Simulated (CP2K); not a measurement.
Consider methanesulfonic acid at its PBE geometry (Å).

```xyz
9

C     1.1137   -0.0396   -0.1014
S    -0.5788    0.4530    0.1608
O    -1.3737   -0.7119   -0.6481
O    -0.8200    1.6778   -0.5532
O    -0.9122    0.3025    1.5597
H     1.2788   -1.0161    0.3656
H     1.7423    0.7238    0.3718
H     1.3032   -0.0769   -1.1794
H    -1.7533   -1.3126    0.0241
```

Method: CP2K XAS_TDP, all-electron GAPW, PBEh(45%), aug-cc-pVDZ, TDA, ZORA, spin–orbit coupling.

**Question.** Where do the S L₂,₃-edge lines lie, and how strong are they?

Leading lines: S2 169.77 eV. The leading line of an atom is its first one with 35 % of the strongest within 2.5 eV of its lowest line over the strength cut. 

The first six lines of each atom computed with a strength over 0.0003:

```csv
atom,energy (eV),states,"strength, one atom"
S2 (bonded to C and 3 O),169.77,2,0.0040
,170.73,1,0.0010
,170.75,1,0.0015
,170.84,2,0.0007
,170.86,2,0.0005
,171.00,2,0.0027
```

Lines are vertical, at one geometry, with no vibrational structure. Without a correction of the core level, line positions, and the gaps between valence and Rydberg lines, follow the share of exact exchange. Rydberg lines, and the discretised continuum above threshold, depend on the basis and the box.

Cost of the run (CP2K, core-level spectrum, PBEh(45%), all-electron, CH4O3S, 9 atoms, basis aug-cc-pVDZ): 43 s of wall time on 2 threads of Arm Neoverse V2, shared host.

[Banner, clock and machine lines of the logs are left out without a mark of their own.]

[Logs are printed without paths, hosts, clocks, repeated set-up lines and the standing remarks that a program may print on its own settings, such as how far it seeks lower states.]

[Hosts, paths, dates, database ids (printed as entryN), source tags and the programs' standing remarks are cut or masked in the printed files.]
